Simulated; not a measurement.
## Screened interactions in Cs2IrCl6 (started from the K2PtCl6 type) (Fm-3m)

Wanted: the parameters of a Hubbard-Kanamori model for Cs2IrCl6 (started from the K2PtCl6 type) (Fm-3m).

Calculated with an electronic-structure code; non-magnetic LDA, then constrained RPA, plane waves, PAW.

The structure was built from a prototype and need not be the compound's stable phase.

## 1. Set-up

The structure is cubic, space group Fm-3m (No. 225). Conventional cell: a = 9.792 Å, b = 9.792 Å, c = 9.792 Å, α = 90.00°, β = 90.00°, γ = 90.00°. Cs has 12 Cl at 3.46 Å nearest. Nearest to Ir lie 6 Cl at 2.31 Å. Nearest to Cl lie 1 Ir at 2.31 Å and 4 Cs at 3.46 Å. Farther neighbours and most contacts between anions are not listed.

The structure was relaxed with LDA. The structure type comes from a generator and need not be one that this composition takes. The structure was generated from a model, not taken from a measurement. The runs that relaxed it are not among those shown. The program's search for lower electronic states was switched off, so nothing shows that the state found is the lowest. Spin-orbit coupling is left out unless a step names it. The default PAW set here is soft_2. Its files were made with PBE.

## 2. LDA bands and orbital weights

This step: DFT, LDA, plane waves, PAW.

Contents of input.yaml:

```yaml
crystal:
  lattice:
    - [4.89616811, 0.0, 4.89616811]
    - [4.89616811, 4.89616811, 0.0]
    - [0.0, 4.89616811, 4.89616811]
  atoms:
    - { symbol: Cs, position: [0.25, 0.25, 0.25] }
    - { symbol: Cs, position: [0.75, 0.75, 0.75] }
    - { symbol: Ir, position: [0.0, 0.0, 0.0] }
    - { symbol: Cl, position: [0.2356019006, 0.2356019006, 0.7643980994] }
    - { symbol: Cl, position: [0.7643980994, 0.7643980994, 0.2356019006] }
    - { symbol: Cl, position: [0.2356019006, 0.7643980994, 0.2356019006] }
    - { symbol: Cl, position: [0.7643980994, 0.2356019006, 0.7643980994] }
    - { symbol: Cl, position: [0.7643980994, 0.2356019006, 0.2356019006] }
    - { symbol: Cl, position: [0.2356019006, 0.7643980994, 0.7643980994] }
kpoints:
  mp_grid: { grid: [4, 4, 4] }
  band_path:
    path:
      - [[0.0, 0.0, 0.0], [0.5, 0.0, 0.5], [0.625, 0.25, 0.625]]
      - [[0.375, 0.375, 0.75], [0.0, 0.0, 0.0], [0.5, 0.5, 0.5], [0.5, 0.25, 0.75], [0.5, 0.0, 0.5]]
    npoints: 10
hamiltonian:
  xc: lda
scf:
  occupations: { method: gaussian, width: 0.08 }
  n_extra_bands: 19
  max_iter: 150
  lower_state_search: "off"
output:
  eigenvalues: true
  forces: true
  stress: true
  fatbands: true
  write_density: true
  write_potential: true
  elf: true
  volumetric_format: npy
```

The run is started by

```sh
$ dft run input.yaml --threads 4 --pin off --max-ram 14745MiB --backend cpu --events-out ev --progress --plain --runs-dir out
```

Numbers of over 12 decimals in the logs are rounded to 6 here.

The log of the run:

```text
scf.n_extra_bands = 19 over 39 filled bands (N_el = 77.0): the run solves 58 bands
Engine: dft, aarch64-unknown-linux-gnu
Pseudopotentials: kind: paw
Pseudopotential: Cs, paw, valence charge 9, recommended cutoff 420 eV (normal), Cs.paw
Pseudopotential: Ir, paw, valence charge 17, recommended cutoff 420 eV (normal), Ir.paw
Pseudopotential: Cl, paw, valence charge 7, recommended cutoff 420 eV (normal), Cl.paw
Functional definition: SPW92
  exchange = slater_x
  correlation = pw_c
Crystal: 9 atoms, lattice volume = 234.746 Å³
Basis set: ecut = 420 eV, 4621 PW (Γ)
Bands: 58, of which v1, the nominal top of the filled ones, is band 39 counted from 1 (38 counted from 0)
Symmetry: 48 space group operations
Space group: Fm-3m (ITA 225), of the structure as read, at distance tolerance 6.2e-5 Å
k-points: 8 of 64
Non-local potential: Cs, projectors of the file, l = 0: 3, l = 1: 2, l = 2: 2, l = 3: 2
Non-local potential: Ir, projectors of the file, l = 0: 3, l = 1: 2, l = 2: 2, l = 3: 1
Non-local potential: Cl, projectors of the file, l = 0: 2, l = 1: 2, l = 2: 2
PAW form: soft (Blöchl's): semilocal exchange-correlation on the pseudo side does not see the compensation charge
PAW frozen core: Cs, regenerated for the run's functional, and the local potential with it (the file was generated under x = pbe(κ = 0.804, μ = 0.219515), c = pbe(β = 0.066725))
PAW frozen core: Ir, regenerated for the run's functional, and the local potential with it (the file was generated under x = pbe(κ = 0.804, μ = 0.219515), c = pbe(β = 0.066725))
PAW frozen core: Cl, regenerated for the run's functional, and the local potential with it (the file was generated under x = pbe(κ = 0.804, μ = 0.219515), c = pbe(β = 0.066725))
PAW one-centre angular grid: Cs, 194 points (default); XC on 64 Gauss nodes
PAW one-centre angular grid: Ir, 590 points (default); XC on 64 Gauss nodes
PAW one-centre angular grid: Cl, 110 points (default); XC on 64 Gauss nodes
Initial density: superposition of atomic densities (neutral atoms: chi_scale 0, normalization atom), corrected by the library's trained network
Initial wavefunctions: pseudopotential atomic-orbital guess
Functional: x = slater, c = lda
SCF iter   1: F=—  HF=-28948.946546 eV  |F-HF|=—  |Δ(HF+E_count)|=         —  Δρ=6.30e-3  dr2=9.06e-2  ethr=1.77e-3  ⟨swp⟩=7.0  Hψ=2136  notcnv=0  defer=39
preconditioner: auto → LDOS  [metal: Δε(μ)=0.055 eV  Ē_g=13.513 eV  σ=0.080 eV  W_gap=0.35  n_scr=58 (ndim 8)  ℏωp=20.1 eV  f_vac=0.022  D(μ)=12.91/eV (n_scr^D=136)  β→1.0]
SCF iter   2: F=—  HF=-28948.927010 eV  |F-HF|=—  |Δ(HF+E_count)|=   1.95e-2  Δρ=2.57e-3  dr2=1.97e-2  ethr=1.18e-4  ⟨swp⟩=3.0  Hψ=846  notcnv=0  defer=56
SCF iter   3: F=—  HF=-28948.925895 eV  |F-HF|=—  |Δ(HF+E_count)|=   1.12e-3  Δρ=1.69e-3  dr2=1.82e-2  ethr=2.56e-5  ⟨swp⟩=2.1  Hψ=531  notcnv=0  defer=56
SCF iter   4: F=—  HF=-28948.924176 eV  |F-HF|=—  |Δ(HF+E_count)|=   1.72e-3  Δρ=1.42e-3  dr2=9.23e-3  ethr=2.37e-5  ⟨swp⟩=2.2  Hψ=495  notcnv=0  defer=56
SCF iter   5: F=—  HF=-28948.923473 eV  |F-HF|=—  |Δ(HF+E_count)|=   7.03e-4  Δρ=9.69e-4  dr2=5.66e-3  ethr=1.20e-5  ⟨swp⟩=1.0  Hψ=371  notcnv=0  defer=56
SCF iter   6: F=—  HF=-28948.922556 eV  |F-HF|=—  |Δ(HF+E_count)|=   9.18e-4  Δρ=3.39e-4  dr2=7.36e-4  ethr=7.35e-6  ⟨swp⟩=2.0  Hψ=392  notcnv=0  defer=56
SCF iter   7: F=—  HF=-28948.922423 eV  |F-HF|=—  |Δ(HF+E_count)|=   1.33e-4  Δρ=5.56e-5  dr2=8.13e-6  ethr=9.56e-7  ⟨swp⟩=2.0  Hψ=507  notcnv=0  defer=56
SCF iter   8: F=—  HF=-28948.922264 eV  |F-HF|=—  |Δ(HF+E_count)|=   1.58e-4  Δρ=7.84e-6  dr2=1.50e-7  ethr=1.06e-8  ⟨swp⟩=2.0  Hψ=693  notcnv=0  defer=59
SCF iter   9: F=-28948.922264 eV  HF=-28948.922264 eV  |F-HF|=1.02e-8  |Δ(HF+E_count)|=   3.39e-9  Δρ=1.91e-6  dr2=1.26e-8  ethr=1.30e-10  ⟨swp⟩=19.2  Hψ=3770  notcnv=0
SCF 1 converged in 9 iterations: F = -28948.922264 eV  dr2 = 1.26e-8
  greatest PAW one-centre occupation: 1.000 electrons in one spin orbital (limit 2), on the Ir atom at site 2 (counted from 0), in its partial waves of l = 0
NSCF: frozen V_eff on 62 k-points
SCF converged after 9 iterations
Free energy (F): -28948.922264 eV
Harris-Foulkes:  -28948.922264 eV  (|F-HF|=1.02e-8)
Internal energy: -28948.880572 eV  (E = F + TS)
E sigma→0 (E₀):  -28948.901418 eV
Entropy (-TS):   -0.041692 eV (-4.632 meV/atom)
Fermi energy:    4.831349 eV
--- Per-component energies (eV) ---
  E_band       = -538.400274
  E_kinetic    = 1878.139300
  E_local      = -5067.288413  (includes V_loc(G=0)·N_el)
  E_nonlocal   = 327.011974
  E_hartree    = 1939.721594
  E_xc         = -1248.131482
  E_vxc        = -1282.588171  (∫ρ·V_xc dr)
  E_paw        = -22510.043174  (= ΣΔE_a)
  E_vpaw       = -273.111766  (= ΣTr[D̂ρ^β])
  E_aug_tail   = 0.000629  (compensation charges beyond the density's cutoff)
  E_ewald      = -4270.386666
  E_core_change = 2.095665  (= ΣΔE_core)
  E_smearing   = -0.041692  (= −TS)
  E_closure    = -0.000000  (closes the sum)
  Σ components = -28948.922264   (vs F -28948.922264, Δ=0.00e0)
--- Forces (eV/Å), atoms counted from 1 ---
  atom   1  Cs    -0.00000000     0.00000000     0.00000000
  atom   2  Cs    -0.00000000    -0.00000000    -0.00000000
  atom   3  Ir    -0.00000000     0.00000000    -0.00000000
  atom   4  Cl    -0.00050040     0.00000000    -0.00000000
  atom   5  Cl     0.00050040    -0.00000000     0.00000000
  atom   6  Cl    -0.00000000     0.00000000    -0.00050040
  atom   7  Cl    -0.00000000     0.00000000     0.00050040
  atom   8  Cl    -0.00000000    -0.00050040    -0.00000000
  atom   9  Cl     0.00000000     0.00050040     0.00000000
  max |Σ_I F_I| component: 3.14e-18 eV/Å
--- Stress (GPa, compression-positive) ---
        0.012613       0.000000      -0.000000
        0.000000       0.012613      -0.000000
        0.000000       0.000000       0.012613
  P = ⅓ Tr σ = 0.0126 GPa (0.126 kbar)
--- Band table (eV; the first three rows and the last of 8) ---
  k-point 0: bands = [... 35 lower, 3.9114, 4.5984, 4.5984, 4.5984, 7.9001, 7.9001, 9.9936, 9.9936, ... 15 higher]
  k-point 1: bands = [... 35 lower, 3.7893, 4.5561, 4.6768, 4.6768, 7.7103, 7.7103, 10.5275, 10.5275, ... 15 higher]
  k-point 2: bands = [... 35 lower, 3.6187, 4.5028, 4.7279, 4.7279, 7.5581, 7.5581, 11.5212, 11.5212, ... 15 higher]
  k-point 7: bands = [... 35 lower, 3.5923, 4.6286, 4.6286, 4.9096, 7.0787, 7.6453, 11.9992, 12.0601, ... 15 higher]
```

It took 13 s on 4 threads of Arm Neoverse V1, shared host; peak memory 0.83 GiB; 49 s of CPU time.

The column dr2 measures how far the density is from self-consistency, as an energy; F and HF (Harris–Foulkes) agree once it is small.

This step gave:

```yaml
pressure: 0.01261 GPa
```

The electronic bands at the labelled points (eV, zero at the Fermi level):

| point | band 35 | band 36 | band 37 | band 38 | band 39 | band 40 | band 41 | band 42 |
| --- | --- | --- | --- | --- | --- | --- | --- | --- |
| Γ | -0.92 | -0.92 | -0.23 | -0.23 | -0.23 | 3.07 | 3.07 | 5.16 |
| halfway | -1.23 | -0.93 | -0.43 | -0.05 | -0.05 | 2.50 | 3.06 | 5.83 |
| X | -1.54 | -0.95 | -0.60 | 0.09 | 0.09 | 1.95 | 3.06 | 6.85 |
| halfway | -1.52 | -0.98 | -0.53 | 0.06 | 0.07 | 2.02 | 3.01 | 6.90 |
| U | -1.48 | -1.08 | -0.39 | -0.02 | 0.04 | 2.20 | 2.88 | 6.98 |
| jump to K | -1.48 | -1.08 | -0.39 | -0.02 | 0.04 | 2.20 | 2.88 | 6.98 |
| halfway | -1.16 | -1.08 | -0.24 | -0.14 | -0.14 | 2.76 | 2.84 | 5.90 |
| Γ | -0.92 | -0.92 | -0.23 | -0.23 | -0.23 | 3.07 | 3.07 | 5.16 |
| halfway | -1.12 | -1.04 | -0.28 | -0.15 | -0.15 | 2.88 | 2.88 | 5.70 |
| L | -1.31 | -1.21 | -0.33 | -0.10 | -0.10 | 2.73 | 2.73 | 6.69 |
| halfway | -1.28 | -1.22 | -0.24 | -0.16 | -0.01 | 2.47 | 2.77 | 6.83 |
| W | -1.24 | -1.24 | -0.20 | -0.20 | 0.08 | 2.25 | 2.81 | 7.17 |
| halfway | -1.50 | -1.02 | -0.46 | 0.01 | 0.08 | 2.08 | 2.96 | 6.95 |
| X | -1.54 | -0.95 | -0.60 | 0.09 | 0.09 | 1.95 | 3.06 | 6.85 |

Of the projections kept (Ir 5d, Cl 3p), the largest for each band there; the rest of the weight can lie on other orbitals:

| point | band 35 | band 36 | band 37 | band 38 | band 39 | band 40 | band 41 | band 42 |
| --- | --- | --- | --- | --- | --- | --- | --- | --- |
| Γ | Cl 3p 1.00 | Cl 3p 1.00 | Ir 5d 0.51 | Ir 5d 0.51 | Ir 5d 0.51 | Cl 3p 0.52 | Cl 3p 0.52 | Ir 5d 0.01 |
| X | Cl 3p 0.97 | Cl 3p 1.00 | Ir 5d 0.62 | Ir 5d 0.51 | Ir 5d 0.51 | Ir 5d 0.47 | Cl 3p 0.52 | Cl 3p 0.02 |
| U | Cl 3p 0.97 | Cl 3p 0.99 | Ir 5d 0.56 | Ir 5d 0.52 | Ir 5d 0.51 | Ir 5d 0.46 | Cl 3p 0.50 | Cl 3p 0.05 |
| K | Cl 3p 0.97 | Cl 3p 0.99 | Ir 5d 0.56 | Ir 5d 0.52 | Ir 5d 0.51 | Ir 5d 0.46 | Cl 3p 0.50 | Cl 3p 0.05 |
| Γ | Cl 3p 1.00 | Cl 3p 1.00 | Ir 5d 0.51 | Ir 5d 0.51 | Ir 5d 0.51 | Cl 3p 0.52 | Cl 3p 0.52 | Ir 5d 0.01 |
| L | Cl 3p 0.96 | Cl 3p 1.00 | Ir 5d 0.57 | Ir 5d 0.52 | Ir 5d 0.52 | Cl 3p 0.49 | Cl 3p 0.49 | Ir 5d 0.01 |

ELF in the ac plane of the conventional cell at fractional y = 0.000, with atoms of Ir and Cl within 0.2 Å of it. It is the smooth field of the valence electrons, not physical close to the nuclei.

Ten even steps from '_' (0.00) to '@' (0.88), each cell a mean:
```
****--==%%##**%%@@##--__________..**%%@@####%%##--++**
====----##@@@@@@@@**..____________==%%@@@@@@%%++::==++
==--::..--**%%%%**::____::--::..__..==%%%%%%++::::--==
%%##++::__::----..__..++######**--__..--==::....==##%%
**%%%%**..________..**@@@@@@@@@@##--__________--%%@@##
==%%@@%%--________--%%@@@@**##@@@@**..______..**@@@@**
%%@@@@##::________--##@@%%==**@@@@++..______..++@@@@%%
%%%%##==____....__..==##%%%%%%%%**::____..____::**%%@@
**++::____--****--....==**##**++::..::++**++::__..==++
..______==%%@@@@%%==::::--------::--**@@@@@@**::____..
______::##@@@@@@%%##==--******++--**%%%%@@@@%%++..____
______==%%@@##==##%%==--**++**++--##%%++++%%%%**..____
______--##@@%%**%%%%==--##**##++--##%%**##@@%%++..____
______::**@@@@@@@@##----++==++==::++%%@@@@@@%%==______
--::..__::**%%%%**--..::--====--::::++%%%%%%==..__..::
####++..__..----..__::++%%%%%%##==....--==::____--**##
@@@@%%++..________..**%%%%**##@@##--__________--%%@@@@
**@@@@%%--________--%%@@%%==**@@@@**..______..**@@@@##
==%%@@##::________--##@@@@##%%@@@@++..______..++@@@@**
%%%%##==..__....__..==##%%%%@@%%**::____..____::**%%%%
##**==....--****--..__--++**++==..__::++**++::..::++##
----::::++%%@@@@%%==____......____::**@@@@@@**--::----
****--==%%@@@@@@@@##::__________..++%%@@@@%%%%**--++**
++**--++%%##==##@@##==__________::**%%%%++++%%##--++**
```
Columns run along a (9.8 Å), rows up along c (9.8 Å), edges of the conventional cell, whose origin can differ from the input's. Atoms in or near the plane, at fractional coordinates: Ir at (0.00, 0.00), Ir at (0.50, 0.50), Cl at (0.24, 0.00), Cl at (0.74, 0.50), Cl at (0.26, 0.50), Cl at (0.76, 0.00), Cl at (0.00, 0.24), Cl at (0.50, 0.74), Cl at (0.00, 0.76), Cl at (0.50, 0.26).

Valence density in the ac plane of the conventional cell at fractional y = 0.000, with atoms of Ir and Cl within 0.2 Å of it. It is the smooth field of the valence electrons, not physical close to the nuclei.

Ten steps, logarithmic in the rise over the least value, from '0' (0.0 e/Å³) to '9' (8.8 e/Å³), each cell a mean:
```
986456565310000002465664579
764345654200000001356543357
443223332100111000123322234
553211110012233210011111245
664210000023555421000001356
365310000135656641000002465
664210000135645642000001356
543100000124566531000001234
211001221123454321122110112
000013444323555432344321000
000125666445888644566531000
000135536546999855654642000
000135656546899744655642000
000124565434677533456531000
100012333223444322233210001
321100111123555421111100123
553200000124666531000001245
565210000135635642000002466
465310000124666531000002465
654210000013454321000001356
543211221001222110112211234
543234443100000001234432345
875446665210000001456654468
996456355310000002464565589
```
Columns run along a (9.8 Å), rows up along c (9.8 Å), edges of the conventional cell, whose origin can differ from the input's. Atoms in or near the plane, at fractional coordinates: Ir at (0.00, 0.00), Ir at (0.50, 0.50), Cl at (0.24, 0.00), Cl at (0.74, 0.50), Cl at (0.26, 0.50), Cl at (0.76, 0.00), Cl at (0.00, 0.24), Cl at (0.50, 0.74), Cl at (0.00, 0.76), Cl at (0.50, 0.26).

(Part 1 of 3 ends here.)

[Paths, hosts, dates, memory and timing lines, banners, echoed tables and standing remarks are left out of the program output.]

[Logs are printed without paths, hosts, clocks, repeated set-up lines and the standing remarks that a program may print on its own settings, such as how far it seeks lower states.]

[Runs of the session that timed out or met a known fault of the program may be left out.]

[Hosts, paths, dates, database ids (printed as entryN), source tags and the programs' standing remarks are cut or masked in the printed files.]
